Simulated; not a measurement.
# Simulated STM of Ni(110)-(2x1)-O added row, part 3 of 3

Wanted: filled- and empty-state images of Ni(110)-(2x1)-O added row.

Plane-wave DFT, r2SCAN, built-in PAW (the session's first sound run).

So far, work function, upper face (eV): step 2 (relaxing the slab, r2SCAN) 4.85; step 3 (band densities for the images, r2SCAN) 4.86; step 4 (another functional: hamiltonian.xc = "pbe") 4.85; step 5 (another functional: hamiltonian.xc = "lda") 5.28.

### 7. The same run with other settings

Another changed input: it repeats the earlier run that gave the images with scf.lower_state_search to off and scf.mixing.preconditioner to none; its output block differs too.

File input.yaml:

```yaml
crystal:
  lattice:
    - [3.52, 0.0, 0.0]
    - [0.0, 4.9780317396, 0.0]
    - [0.0, 0.0, 22.0780317396]
  atoms:
    - { symbol: Ni, position: [0.0, 0.0, 0.3849980877], spin: 0.7 }
    - { symbol: Ni, position: [0.0, 0.5, 0.3849980877], spin: 0.7 }
    - { symbol: Ni, position: [0.5, 0.25, 0.4413666965], spin: 0.7 }
    - { symbol: Ni, position: [0.5, 0.75, 0.4413666965], spin: 0.7 }
    - { symbol: Ni, position: [0.0, 0.0, 0.4924925283], spin: 0.7 }
    - { symbol: Ni, position: [0.0, 0.5, 0.4954138194], spin: 0.7 }
    - { symbol: Ni, position: [0.5, 0.2538811704, 0.5498951834], spin: 0.7 }
    - { symbol: Ni, position: [0.5, 0.7461188296, 0.5498951834], spin: 0.7 }
    - { symbol: Ni, position: [0.0, 0.0, 0.6054472472], spin: 0.7 }
    - { symbol: O, position: [0.5, 0.0, 0.6184209534] }
magnetization:
  spin_polarized: true
kpoints:
  mp_grid: { grid: [18, 12, 1] }
hamiltonian:
  xc: r2scan
scf:
  occupations: { method: fermi_dirac, width: 0.05 }
  convergence: { dr2_threshold: 1.0e-09 }
  n_extra_bands: 22
  lower_state_search: "off"
  mixing: { preconditioner: none }
efield:
  axis: 3
  dipole_correction: true
  ramp_position: 0.97
  ramp_width: 0.06
output:
  band_densities: [{ e_range: [-0.7, 0] }, { e_range: [0, 0.7] }]
  write_potential: true
  write_density: true
  volumetric_format: npy
```

Launch:

```
> dft run input.yaml --threads 4 --pin off --max-ram 12288MiB --backend cpu --events-out ev --progress --plain --runs-dir out
```

It took 37 min on 4 threads of Arm Neoverse V1, shared host; peak memory 7 GiB.

This step gave:

```yaml
energy_at_zero_smearing: -53170.6430 eV
total_moment: 7.253 μB
work_function_upper_face: 4.859 eV
work_function_lower_face: 4.160 eV
dipole_along_the_normal: -0.06773 e·Å
decay_constant_at_minus_0p7_v: 1.391 Å⁻¹
decay_constant_at_plus_0p7_v: 1.277 Å⁻¹
step_between_the_vacuum_levels: 0.6994 eV
```

Tip height over the top atom over a1 and a2. Constant current at the density 2.773e-06 e/Å^3, sample bias -0.7 V.

Values in Å, 12 rows by 16 columns, each cell a mean:
```
3.76 3.75 3.73 3.69 3.65 3.60 3.54 3.51 3.50 3.52 3.57 3.62 3.67 3.71 3.74 3.76
3.71 3.70 3.68 3.64 3.59 3.54 3.48 3.45 3.44 3.46 3.51 3.56 3.61 3.66 3.69 3.71
3.62 3.61 3.59 3.55 3.50 3.44 3.38 3.35 3.34 3.36 3.41 3.46 3.52 3.57 3.60 3.62
3.48 3.47 3.45 3.40 3.35 3.29 3.23 3.19 3.18 3.20 3.25 3.31 3.37 3.42 3.46 3.48
3.35 3.34 3.31 3.27 3.21 3.15 3.09 3.04 3.03 3.06 3.11 3.17 3.24 3.29 3.32 3.34
3.26 3.25 3.22 3.18 3.12 3.06 3.00 2.96 2.95 2.97 3.03 3.09 3.15 3.20 3.24 3.26
3.31 3.29 3.27 3.22 3.17 3.11 3.04 3.00 2.99 3.01 3.07 3.13 3.19 3.24 3.28 3.30
3.43 3.42 3.39 3.35 3.30 3.24 3.17 3.13 3.12 3.15 3.20 3.26 3.32 3.37 3.41 3.43
3.57 3.55 3.53 3.49 3.44 3.38 3.32 3.28 3.27 3.29 3.34 3.40 3.46 3.51 3.54 3.56
3.68 3.67 3.65 3.61 3.56 3.51 3.45 3.42 3.41 3.43 3.47 3.53 3.58 3.63 3.66 3.68
3.75 3.74 3.72 3.68 3.63 3.58 3.53 3.49 3.48 3.50 3.55 3.60 3.65 3.70 3.73 3.74
3.78 3.77 3.75 3.71 3.66 3.61 3.56 3.53 3.52 3.54 3.58 3.63 3.68 3.73 3.76 3.77
```
Columns: a1 from 0 to 0.963; rows upwards: a2 from 0 to 0.95.

Tip height over the top atom over a1 and a2. Constant current at the density 1.972e-06 e/Å^3, sample bias -0.7 V, tip polarisation 0.4 along the up spin.

Ten even steps from '_' (2.93 Å) to '@' (3.79 Å):
```
@@@@@@@@@@@@%%%%%%####************####%%%%%%@@@@@@@@@@
@@@@@@@@@@%%%%%%####****************####%%%%%%@@@@@@@@
@@@@@@%%%%%%%%####******++++++++******####%%%%%%%%@@@@
%%%%%%%%%%######****++++++====++++++****######%%%%%%%%
############****++++================++++****##########
####********++++====----------------====++++********##
****++++++++====----::::::....::::::----====++++++++**
++++========----::::......____......::::----========++
========------::::....____________....::::------======
====--------::::....________________....::::--------==
========------::::....____________....::::------======
++++========----::::......____......::::----========++
****++++++++====----::::::....::::::----====++++++++**
####********++++====----------------====++++********##
############****++++================++++****##########
%%%%%%%%%%######****++++++====++++++****######%%%%%%%%
@@@@@@%%%%%%%%####******++++++++******####%%%%%%%%@@@@
@@@@@@@@@@%%%%%%####****************####%%%%%%@@@@@@@@
@@@@@@@@@@@@%%%%%%####************####%%%%%%@@@@@@@@@@
@@@@@@@@@@@@%%%%%%####************####%%%%%%@@@@@@@@@@
```
Columns: a1 from 0 to 0.963; rows upwards: a2 from 0 to 0.95.

Tip height over the top atom over a1 and a2. Constant current at the density 2.007e-06 e/Å^3, sample bias +0.7 V.

Values in Å, 12 rows by 16 columns, each cell a mean:
```
3.73 3.72 3.69 3.65 3.60 3.55 3.50 3.46 3.46 3.48 3.52 3.57 3.62 3.67 3.70 3.72
3.69 3.68 3.65 3.61 3.56 3.51 3.46 3.42 3.42 3.43 3.48 3.53 3.58 3.63 3.66 3.68
3.62 3.61 3.58 3.54 3.49 3.44 3.39 3.36 3.35 3.37 3.41 3.46 3.52 3.56 3.59 3.61
3.52 3.51 3.49 3.45 3.40 3.35 3.31 3.28 3.27 3.29 3.33 3.37 3.42 3.47 3.50 3.52
3.44 3.43 3.40 3.37 3.33 3.28 3.24 3.21 3.21 3.22 3.26 3.30 3.34 3.39 3.41 3.43
3.39 3.38 3.36 3.32 3.28 3.24 3.21 3.18 3.18 3.19 3.22 3.26 3.30 3.34 3.36 3.38
3.41 3.40 3.38 3.34 3.30 3.26 3.22 3.20 3.19 3.21 3.24 3.28 3.32 3.36 3.39 3.40
3.49 3.48 3.45 3.42 3.37 3.32 3.28 3.25 3.24 3.26 3.30 3.34 3.39 3.43 3.46 3.48
3.58 3.57 3.54 3.50 3.45 3.40 3.35 3.32 3.31 3.33 3.38 3.42 3.48 3.52 3.55 3.57
3.66 3.65 3.63 3.59 3.54 3.49 3.44 3.40 3.39 3.41 3.46 3.51 3.56 3.61 3.64 3.66
3.72 3.70 3.68 3.64 3.59 3.54 3.49 3.45 3.44 3.46 3.51 3.56 3.61 3.66 3.69 3.71
3.74 3.73 3.70 3.66 3.61 3.56 3.51 3.48 3.47 3.49 3.53 3.58 3.63 3.68 3.71 3.73
```
Columns: a1 from 0 to 0.963; rows upwards: a2 from 0 to 0.95.

Tip height over the top atom over a1 and a2. Constant current at the density 1.803e-06 e/Å^3, sample bias +0.7 V, tip polarisation 0.4 along the up spin.

Ten even steps from '0' (3.19 Å) to '9' (3.75 Å):
```
999998876655444455667889999
999988776554444445567788999
998887766544333344566778889
888777655443322334455677788
777766554332222223345566777
666655443321111112334455666
555544332211000011223344555
444443322110000001122334444
443333221100000000112233334
333332221100000000112223333
443333221100000000112233334
444443322110000001122334444
555544332211000011223344555
666655443321111112334455666
777766554332222223345566777
888777655443322334455677788
998887766544333344566778889
999988776554444445567788999
999998876655444455667889999
999998876655444455667889999
```
Columns: a1 from 0 to 0.963; rows upwards: a2 from 0 to 0.95.

| quantity | this run | earlier run | difference |
| --- | --- | --- | --- |
| work function, upper face (eV) | 4.859 | 4.859 | -7.4e-5 |
| work function, lower face (eV) | 4.160 | 4.160 | 1.0e-4 |
| dipole along the normal (e·Å) | -0.06773 | -0.06775 | 1.7e-5 |
| total moment (μB) | 7.253 | 7.253 | 7.2e-6 |
| decay constant at -0.7 V (Å⁻¹) | 1.391 | 1.391 | -4.4e-5 |
| corrugation at -0.7 V, setpoint from 3.5 Å (Å) | 0.8465 | 0.8465 | -8.6e-7 |
| corrugation at -0.7 V, setpoint from 3.5 Å, polarised tip (Å) | 0.8604 | 0.8604 | 9.7e-7 |
| decay constant at +0.7 V (Å⁻¹) | 1.277 | 1.277 | -7.0e-5 |
| corrugation at +0.7 V, setpoint from 3.5 Å (Å) | 0.5704 | 0.5704 | -4.2e-6 |

Nothing in the table moves by 0.01 in its unit (for the dipole 0.5 % and 5e-5 e·Å). The run took 74 SCF cycles against 37.

### 8. Results

| Property | Result |
| --- | --- |
| work function | 4.86 eV |
| filled states, sample bias -0.2 V, setpoint the mean density at 3.5 Å | corrugation 0.71 Å, highest over Ni |
| filled states, sample bias -0.7 V, setpoint the mean density at 3.5 Å | corrugation 0.85 Å, highest over Ni |
| filled states, sample bias -1.5 V, setpoint the mean density at 3.5 Å | corrugation 0.70 Å, highest over Ni |
| empty states, sample bias +0.2 V, setpoint the mean density at 3.5 Å | corrugation 0.63 Å, highest over Ni |
| empty states, sample bias +0.7 V, setpoint the mean density at 3.5 Å | corrugation 0.57 Å, highest over Ni |
| empty states, sample bias +1.5 V, setpoint the mean density at 3.5 Å | corrugation 0.44 Å, highest over Ni |

What this shows: The bright spots lie over Ni in the filled states and over Ni in the empty states, with corrugations from 0.44 to 0.85 Å. Between 3 and 5 Å the density falls as exp(−2κz) with κ from 1.14 to 1.39 Å⁻¹, so the current drops by a factor of 9.7 to 16 per ångström. A spin-polarised tip changes the corrugation; over all biases run the largest change is from 0.71 to 0.82 Å. The Tersoff-Hamann model takes an s-wave tip and leaves out forces between tip and sample. The in-plane cell was held at the value typed in, not relaxed. The magnetic order is the one reached from the typed start; other orders were not compared.

[Logs are printed without paths, hosts, clocks, repeated set-up lines and the standing remarks that a program may print on its own settings, such as how far it seeks lower states.]

[Hosts, paths, dates, database ids (printed as entryN), source tags and the programs' standing remarks are cut or masked in the printed files.]
